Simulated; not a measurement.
# Honeycomb SiC monolayer in a perpendicular field

Aim: how the honeycomb SiC monolayer screens a field along its normal, and what the field does to its bands. A positive field points along +c.

Main program and level: unnamed code; plane-wave DFT, PBE-D3(BJ), built-in PAW.

## 1. Starting point

The cell holds 2 atoms: 1 C and 1 Si. Its edges and angles: a = 3.100 Å, b = 3.100 Å, c = 31.000 Å, α = 90.0°, β = 90.0°, γ = 120.0°. Vacuum lies along c.

## 2. Relaxation

The starting cell is a guess, so the in-plane lattice and the atoms are relaxed first, with the slab cut off from its images along the normal.

input.yaml reads:

```yaml
crystal:
  lattice:
    - [3.1, 0.0, 0.0]
    - [-1.55, 2.6846787517, 0.0]
    - [0.0, 0.0, 31.0]
  atoms:
    - { symbol: C, position: [0.6666666667, 0.3333333333, 0.5] }
    - { symbol: Si, position: [0.3333333333, 0.6666666667, 0.5] }
  periodic: [true, true, false]
kpoints:
  mp_grid: { grid: [12, 12, 1] }
hamiltonian:
  xc: pbe
  dispersion: d3bj
scf:
  occupations: { method: fermi_dirac, width: 0.05 }
  convergence: { dr2_threshold: 1.0e-09 }
relax:
  f_tol: 0.004
  max_steps: 90
  cell: {}
output:
  write_potential: true
  write_density: true
  volumetric_format: npy
```

Run with:

```sh
> dft run input.yaml --threads 2 --pin off --max-ram 3072MiB --backend cpu --events-out ev --progress --plain --runs-dir out
```

Numbers of over 12 decimals in the logs are rounded to 6 here.

What it wrote:

```text
Warning: relax.cell: scf.convergence.dr2_threshold = 1e-9 eV is looser than the 2e-10 eV advised for a relaxation that steers and ends on the stress (1e-10 eV for each atom of the cell: 2). What an SCF threshold leaves in a stress goes as its square root, and in the free energy as the threshold itself, and one threshold admits the most on a small cell: [figures from the program's tests cut] Set scf.convergence.dr2_threshold to 2e-10 eV or tighter. The threshold is an SCF's pass mark: one that does not reach it within its budget of iterations ends unconverged, or closes short of it on a stop that the run arms, and scf.convergence.dr2_threshold's page says what that costs each kind of run
Engine: dft, aarch64-unknown-linux-gnu
Pseudopotentials: kind: paw
Pseudopotential: C, paw, valence charge 4, recommended cutoff 420 eV (normal), C.paw
Pseudopotential: Si, paw, valence charge 4, recommended cutoff 420 eV (normal), Si.paw
Functional definition: PBE
  parameter kappa = 0.804
  parameter beta = 0.066725
  exchange = pbe_x(kappa = kappa, mu = beta*pi^2/3)
  correlation = pbe_c(beta = beta)
Crystal: 2 atoms, lattice volume = 257.998 Å³
Basis set: ecut = 420 eV, 4999 PW (Γ), exchange–correlation on 48×48×432 points (8 copies of the dense FFT grid, shifted against one another)
Bands: 8, of which v1, the nominal top of the filled ones, is band 4 counted from 1 (3 counted from 0)
Symmetry: 12 space group operations
Space group: P-6m2 (ITA 187), of the structure as read, at distance tolerance 6.4e-5 Å
k-points: 19 of 144 (time reversal used)
Non-local potential: C, projectors of the file, l = 0: 2, l = 1: 2, l = 2: 1
Non-local potential: Si, projectors of the file, l = 0: 2, l = 1: 2, l = 2: 2
PAW form: soft (Blöchl's): semilocal exchange-correlation on the pseudo side does not see the compensation charge
PAW one-centre angular grid: C, 110 points (default); XC on 64 Gauss nodes
PAW one-centre angular grid: Si, 110 points (default); XC on 64 Gauss nodes
Initial density: superposition of atomic densities (neutral atoms: chi_scale 0, normalization atom), corrected by the library's trained network
Initial wavefunctions: pseudopotential atomic-orbital guess
Functional: x = pbe(κ = 0.804, μ = 0.219515), c = pbe(β = 0.066725)
SCF iter   1: F=—  HF=-886.394463 eV  |F-HF|=—  |Δ(HF+E_count)|=         —  Δρ=9.68e-4  dr2=2.40e-3  ethr=1.77e-3  ⟨swp⟩=9.9  Hψ=1910  notcnv=0
preconditioner: auto → none  [insulator: Δε(μ)=2.531 eV  Ē_g=11.337 eV  σ=0.050 eV  W_gap=1.00  n_scr=14 (ndim 8)  ℏωp=6.5 eV  f_vac=0.833  D(μ)=0.00/eV (n_scr^D=0)  ε∞_Penn≈1.3]
SCF iter   2: F=—  HF=-886.395308 eV  |F-HF|=—  |Δ(HF+E_count)|=   8.46e-4  Δρ=4.47e-4  dr2=5.79e-4  ethr=3.00e-5  ⟨swp⟩=3.2  Hψ=503  notcnv=0
SCF iter   3: F=—  HF=-886.395814 eV  |F-HF|=—  |Δ(HF+E_count)|=   5.05e-4  Δρ=3.23e-4  dr2=3.10e-4  ethr=7.24e-6  ⟨swp⟩=2.4  Hψ=305  notcnv=0
SCF iter   4: F=—  HF=-886.395790 eV  |F-HF|=—  |Δ(HF+E_count)|=   2.42e-5  Δρ=6.49e-5  dr2=7.90e-6  ethr=3.87e-6  ⟨swp⟩=3.4  Hψ=333  notcnv=0
SCF iter   5: F=—  HF=-886.395837 eV  |F-HF|=—  |Δ(HF+E_count)|=   4.74e-5  Δρ=1.63e-5  dr2=5.44e-7  ethr=9.88e-8  ⟨swp⟩=2.5  Hψ=286  notcnv=0
SCF iter   6: F=—  HF=-886.395859 eV  |F-HF|=—  |Δ(HF+E_count)|=   2.18e-5  Δρ=2.22e-6  dr2=1.38e-8  ethr=6.80e-9  ⟨swp⟩=3.0  Hψ=282  notcnv=0
SCF iter   7: F=—  HF=-886.395859 eV  |F-HF|=—  |Δ(HF+E_count)|=   1.49e-8  Δρ=5.38e-7  dr2=1.09e-9  ethr=1.72e-10  ⟨swp⟩=2.9  Hψ=265  notcnv=0
SCF iter   8: F=-886.395859 eV  HF=-886.395859 eV  |F-HF|=1.46e-11  |Δ(HF+E_count)|=   1.04e-9  Δρ=8.90e-8  dr2=3.17e-11  ethr=1.25e-11  ⟨swp⟩=10.3  Hψ=901  notcnv=0
SCF 1 converged in 8 iterations: F = -886.395859 eV  dr2 = 3.17e-11
  greatest PAW one-centre occupation: 0.651 electrons in one spin orbital (limit 2), on the C atom at site 0 (counted from 0), in its partial waves of l = 0
relax step   1: F+E_penalty+E_count = -886.39585887 eV  Δ(F+E_penalty+E_count) = +0.000e0 eV  max|allowed force component| = 4.441e-16 eV/Å  Δτ_max = 0.0000 Å  P = -0.641 N/m  Ω = 257.998 Å³  fix = [c, alpha, beta]  reactions: c -0.000 N/m  (8 SCF iters, accepted)
Crystal: 2 atoms, lattice volume = 257.340 Å³
Basis set: ecut = 420 eV, 4975 PW (Γ), exchange–correlation on 48×48×432 points (8 copies of the dense FFT grid, shifted against one another)
Initial density: handed on by an earlier stage of this run
Initial wavefunctions: those handed on with the density
iter 1 solved again at ethr=4.09e-6 eV; its pass at ethr=3.10e-3 eV (dr2=3.27e-4 eV) is discarded
SCF iter   1: F=—  HF=-886.396657 eV  |F-HF|=—  |Δ(HF+E_count)|=         —  Δρ=2.92e-4  dr2=3.27e-4  ethr=4.09e-6  ⟨swp⟩=1.6  Hψ=1226  notcnv=0
preconditioner: auto → none  [insulator: Δε(μ)=2.557 eV  Ē_g=11.353 eV  σ=0.050 eV  W_gap=1.00  n_scr=14 (ndim 8)  ℏωp=6.5 eV  f_vac=0.832  D(μ)=0.00/eV (n_scr^D=0)  ε∞_Penn≈1.3]
SCF iter   2: F=—  HF=-886.396569 eV  |F-HF|=—  |Δ(HF+E_count)|=   8.88e-5  Δρ=1.32e-4  dr2=4.56e-5  ethr=4.09e-6  ⟨swp⟩=2.1  Hψ=242  notcnv=0
SCF iter   3: F=—  HF=-886.396588 eV  |F-HF|=—  |Δ(HF+E_count)|=   1.95e-5  Δρ=2.95e-5  dr2=1.62e-6  ethr=5.71e-7  ⟨swp⟩=2.8  Hψ=261  notcnv=0
SCF iter   4: F=—  HF=-886.396584 eV  |F-HF|=—  |Δ(HF+E_count)|=   4.16e-6  Δρ=5.96e-6  dr2=4.39e-8  ethr=2.02e-8  ⟨swp⟩=2.8  Hψ=261  notcnv=0
SCF iter   5: F=—  HF=-886.396605 eV  |F-HF|=—  |Δ(HF+E_count)|=   2.13e-5  Δρ=1.30e-6  dr2=5.63e-9  ethr=5.48e-10  ⟨swp⟩=3.1  Hψ=279  notcnv=0
SCF iter   6: F=-886.396605 eV  HF=-886.396605 eV  |F-HF|=4.73e-11  |Δ(HF+E_count)|=   1.21e-9  Δρ=1.87e-7  dr2=9.49e-11  ethr=1.25e-11  ⟨swp⟩=10.9  Hψ=936  notcnv=0
SCF 2 converged in 6 iterations: F = -886.396605 eV  dr2 = 9.49e-11
  greatest PAW one-centre occupation: 0.652 electrons in one spin orbital (limit 2), on the C atom at site 0 (counted from 0), in its partial waves of l = 0
relax step   2: F+E_penalty+E_count = -886.39660522 eV  Δ(F+E_penalty+E_count) = -7.463e-4 eV  max|allowed force component| = 2.776e-16 eV/Å  Δτ_max = 0.0000 Å  P = -0.352 N/m  Ω = 257.340 Å³  energy of the carried Pulay correction = +8.855e-5 eV  fix = [c, alpha, beta]  reactions: c -0.000 N/m  (6 SCF iters, accepted)
Crystal: 2 atoms, lattice volume = 256.542 Å³
iter 1 solved again at ethr=6.06e-6 eV; its pass at ethr=3.10e-3 eV (dr2=4.85e-4 eV) is discarded
SCF iter   1: F=—  HF=-886.397092 eV  |F-HF|=—  |Δ(HF+E_count)|=         —  Δρ=3.56e-4  dr2=4.84e-4  ethr=6.06e-6  ⟨swp⟩=1.6  Hψ=1231  notcnv=0
preconditioner: auto → none  [insulator: Δε(μ)=2.569 eV  Ē_g=11.374 eV  σ=0.050 eV  W_gap=1.00  n_scr=14 (ndim 8)  ℏωp=6.6 eV  f_vac=0.832  D(μ)=0.00/eV (n_scr^D=0)  ε∞_Penn≈1.3]
SCF iter   2: F=—  HF=-886.396959 eV  |F-HF|=—  |Δ(HF+E_count)|=   1.33e-4  Δρ=1.61e-4  dr2=6.66e-5  ethr=6.05e-6  ⟨swp⟩=2.1  Hψ=255  notcnv=0
SCF iter   3: F=—  HF=-886.396971 eV  |F-HF|=—  |Δ(HF+E_count)|=   1.24e-5  Δρ=3.61e-5  dr2=2.44e-6  ethr=8.33e-7  ⟨swp⟩=2.8  Hψ=268  notcnv=0
SCF iter   4: F=—  HF=-886.396971 eV  |F-HF|=—  |Δ(HF+E_count)|=   4.43e-8  Δρ=7.62e-6  dr2=7.40e-8  ethr=3.05e-8  ⟨swp⟩=2.6  Hψ=252  notcnv=0
SCF iter   5: F=—  HF=-886.396993 eV  |F-HF|=—  |Δ(HF+E_count)|=   2.18e-5  Δρ=1.63e-6  dr2=8.80e-9  ethr=9.25e-10  ⟨swp⟩=3.1  Hψ=276  notcnv=0
SCF iter   6: F=-886.396993 eV  HF=-886.396993 eV  |F-HF|=9.92e-11  |Δ(HF+E_count)|=   1.83e-9  Δρ=2.58e-7  dr2=1.87e-10  ethr=1.25e-11  ⟨swp⟩=9.5  Hψ=1117  notcnv=0
SCF 3 converged in 6 iterations: F = -886.396993 eV  dr2 = 1.87e-10
relax step   3: F+E_penalty+E_count = -886.39699269 eV  Δ(F+E_penalty+E_count) = -3.875e-4 eV  max|allowed force component| = 2.498e-16 eV/Å  Δτ_max = 0.0000 Å  P = +0.005 N/m  Ω = 256.542 Å³  energy of the carried Pulay correction = +1.963e-4 eV  fix = [c, alpha, beta]  reactions: c +0.000 N/m  (6 SCF iters, accepted)
Initial wavefunctions: pseudopotential atomic-orbital guess (no wavefunctions were taken with the density)
iter 1 solved again at ethr=1.72e-6 eV; its pass at ethr=3.10e-3 eV (dr2=1.38e-4 eV) is discarded
SCF iter   1: F=—  HF=-886.396754 eV  |F-HF|=—  |Δ(HF+E_count)|=         —  Δρ=7.43e-6  dr2=2.84e-8  ethr=1.72e-6  ⟨swp⟩=4.6  Hψ=2515  notcnv=0
eigensolver tolerance schedule: the retry pair's looser diagonalisation over-reported the residual by 4858.88 of it (diagonalisation noise at an unbounded share of the residual, at the tolerance the schedule requests for it); recorded, not acted on — ethr = c·dr2/N_el stays at c = 1.0e-1
preconditioner: auto → none  [insulator: Δε(μ)=2.555 eV  Ē_g=11.355 eV  σ=0.050 eV  W_gap=1.00  n_scr=14 (ndim 8)  ℏωp=6.6 eV  f_vac=0.832  D(μ)=0.00/eV (n_scr^D=0)  ε∞_Penn≈1.3]
SCF iter   2: F=—  HF=-886.396803 eV  |F-HF|=—  |Δ(HF+E_count)|=   4.97e-5  Δρ=4.05e-6  dr2=1.45e-8  ethr=3.55e-10  ⟨swp⟩=4.8  Hψ=394  notcnv=0
SCF iter   3: F=—  HF=-886.396803 eV  |F-HF|=—  |Δ(HF+E_count)|=   7.18e-9  Δρ=2.40e-6  dr2=1.83e-9  ethr=1.81e-10  ⟨swp⟩=2.7  Hψ=239  notcnv=0
SCF iter   4: F=-886.396803 eV  HF=-886.396803 eV  |F-HF|=9.04e-11  |Δ(HF+E_count)|=   6.84e-9  Δρ=4.05e-7  dr2=1.48e-10  ethr=1.25e-11  ⟨swp⟩=15.3  Hψ=1377  notcnv=0
SCF 4 converged in 4 iterations: F = -886.396803 eV  dr2 = 1.48e-10
relax step   4: F+E_penalty+E_count = -886.39680343 eV  Δ(F+E_penalty+E_count) = +1.893e-4 eV  max|allowed force component| = 2.868e-16 eV/Å  Δτ_max = 0.0000 Å  P = +0.000 N/m  Ω = 256.542 Å³  fix = [c, alpha, beta]  reactions: c +0.000 N/m  stress off target by 3.51e-4 N/m on what of the cell is left free  SCF on the basis re-selected at this cell (its energy is not comparable with the rows above)  (4 SCF iters)
basis re-selected at this cell: Δ(F+E_penalty+E_count) = +1.893e-4 eV, ΔP = -0.005 N/m vs the last step (what re-selecting the basis moved, of the pressure what is left beyond the Pulay correction that the steps carried, after the strain that the cell walked since its last selection, with what the two solves' SCF thresholds leave and, on support functions, any second-order correction that the steps lacked; it is no m [...]
WARN: The input density's exchange-correlation potential varies sharply where the density is thin. Do not read a vacuum level from v_tot or v_xc, or from such a field of the output density. On a cell that repeats whose density bears no net charge and no dipole along the vacuum's axis use v_es (v_loc + v_h of the components); under efield.dipole_correction with no amplitude use v_es + v_field, which holds any external [...]
SCF converged after 4 iterations
Free energy (F): -886.396803 eV
Harris-Foulkes:  -886.396803 eV  (|F-HF|=9.04e-11)
Internal energy: -886.396803 eV  (E = F + TS)
E sigma→0 (E₀):  -886.396803 eV
Fermi energy:    -3.776952 eV
--- Per-component energies (eV) ---
  E_band       = -85.114727
  E_kinetic    = 131.660880
  E_local      = -5120.934461  (includes V_loc(G=0)·N_el)
  E_nonlocal   = 52.755181
  E_hartree    = 2483.524182
  E_xc         = -103.488037
  E_vxc        = -106.498721  (∫ρ·V_xc dr)
  E_paw        = -612.054510  (= ΣΔE_a)
  E_vpaw       = -9.146202  (= ΣTr[D̂ρ^β])
  E_aug_tail   = 0.000015  (compensation charges beyond the density's cutoff)
  E_ewald      = 2282.383964
  E_disp       = -0.244015  (pairwise vdW)
  E_smearing   = -0.000000  (= −TS)
  E_closure    = -0.000000  (closes the sum)
  Σ components = -886.396803   (vs F -886.396803, Δ=0.00e0)
--- Forces (eV/Å), atoms counted from 1 ---
  atom   1  C      0.00000000     0.00000000    -0.00000000
  atom   2  Si     0.00000000    -0.00000000    -0.00000000
  max |Σ_I F_I| component: 1.67e-16 eV/Å
--- 2D stress c σ (N/m, compression-positive) ---
        0.000351      -0.000000      -0.000000
       -0.000000       0.000351      -0.000000
       -0.000000      -0.000000       0.000000
  P = ½ c Tr σ = 0.0004 N/m
--- Band table (eV; the first three rows and the last of 19) ---
  k-point 0: bands = ["-18.7339", "-8.8029", "-6.3540", "-6.3540", "-1.9576 (-1.9576°)", "-0.3295 (-0.3308°)", "0.1223", "0.3485"]
  k-point 1: bands = ["-18.6193", "-8.6829", "-6.8551", "-6.4900", "-1.7686 (-1.7686°)", "-0.1975 (-0.1985°)", "0.2750", "0.4890"]
  k-point 2: bands = ["-18.2794", "-8.3266", "-8.0579", "-6.8269", "-1.3290 (-1.3290°)", "0.1738 (0.1732°)", "0.6707", "0.8996"]
  k-point 18: bands = ["-15.1782", "-12.2930", "-10.6938", "-5.0282", "-2.4527", "1.8920", "2.2246", "3.8016"]
  ° read free of the cell's end (the report's vacuum.weakly_bound_levels)
--- Relaxed structure (3 steps of the walk, 3 accepted, 1 SCFs on fresh bases) ---
  F+E_penalty+E_count = -886.39680343 eV   max|allowed force component| = 2.868e-16 eV/Å   (the final SCF, on the basis selected at the relaxed cell)
  cell:  # Å, volume = 256.5417 Å³
    - [3.091240, 0.0, 0]
    - [-1.545620, 2.677093, 0]
    - [0, 0, 31.0]
  atoms:
    - { symbol: C, position: [0.666667, 0.333333, 0.5] }
    - { symbol: Si, position: [0.333333, 0.666667, 0.5] }
```

The job ended after 11 s (2 threads of Arm Neoverse V1, shared host; peak memory 0.43 GiB).

The steps of the relaxation:

```csv
step,energy less that of the first step (eV),largest force component (eV/Å),volume (Å³)
1,0.0000,0.0000,258.00
2,-0.0007,0.0000,257.34
3,-0.0011,0.0000,256.54
4*,-0.0009,0.0000,256.54
```

Relaxation steps marked * repeat the geometry before them on a plane-wave basis chosen anew for their cell, so energy and pressure can jump there.

The run keeps the 12 symmetry operations that it works with, so distortions that break them were not tested.

| cell as run | before | after | change |
| --- | --- | --- | --- |
| a (Å) | 3.100 | 3.091 | -0.3 % |
| b (Å) | 3.100 | 3.091 | -0.3 % |

The relaxed structure:

```
C Si
1.0
     3.09124    0.00000    0.00000
    -1.54562    2.67709    0.00000
     0.00000    0.00000   31.00000
C Si
1 1
Direct
  0.66667 0.33333 0.50000
  0.33333 0.66667 0.50000
```

This step gave:

- gap on the k-mesh: 2.555 eV

The lattice constant a goes from 3.100 to 3.091 Å.

[end of part 1 of 2]

[Logs are printed without paths, hosts, clocks, repeated set-up lines and the standing remarks that a program may print on its own settings, such as how far it seeks lower states.]

[Hosts, paths, dates, database ids (printed as entryN), source tags and the programs' standing remarks are cut or masked in the printed files.]

[Maps of the electrostatic potential energy from the program leave out the sawtooth potential of an applied field or a dipole correction, so their vacuum need not be flat; planar profiles and work functions include it.]
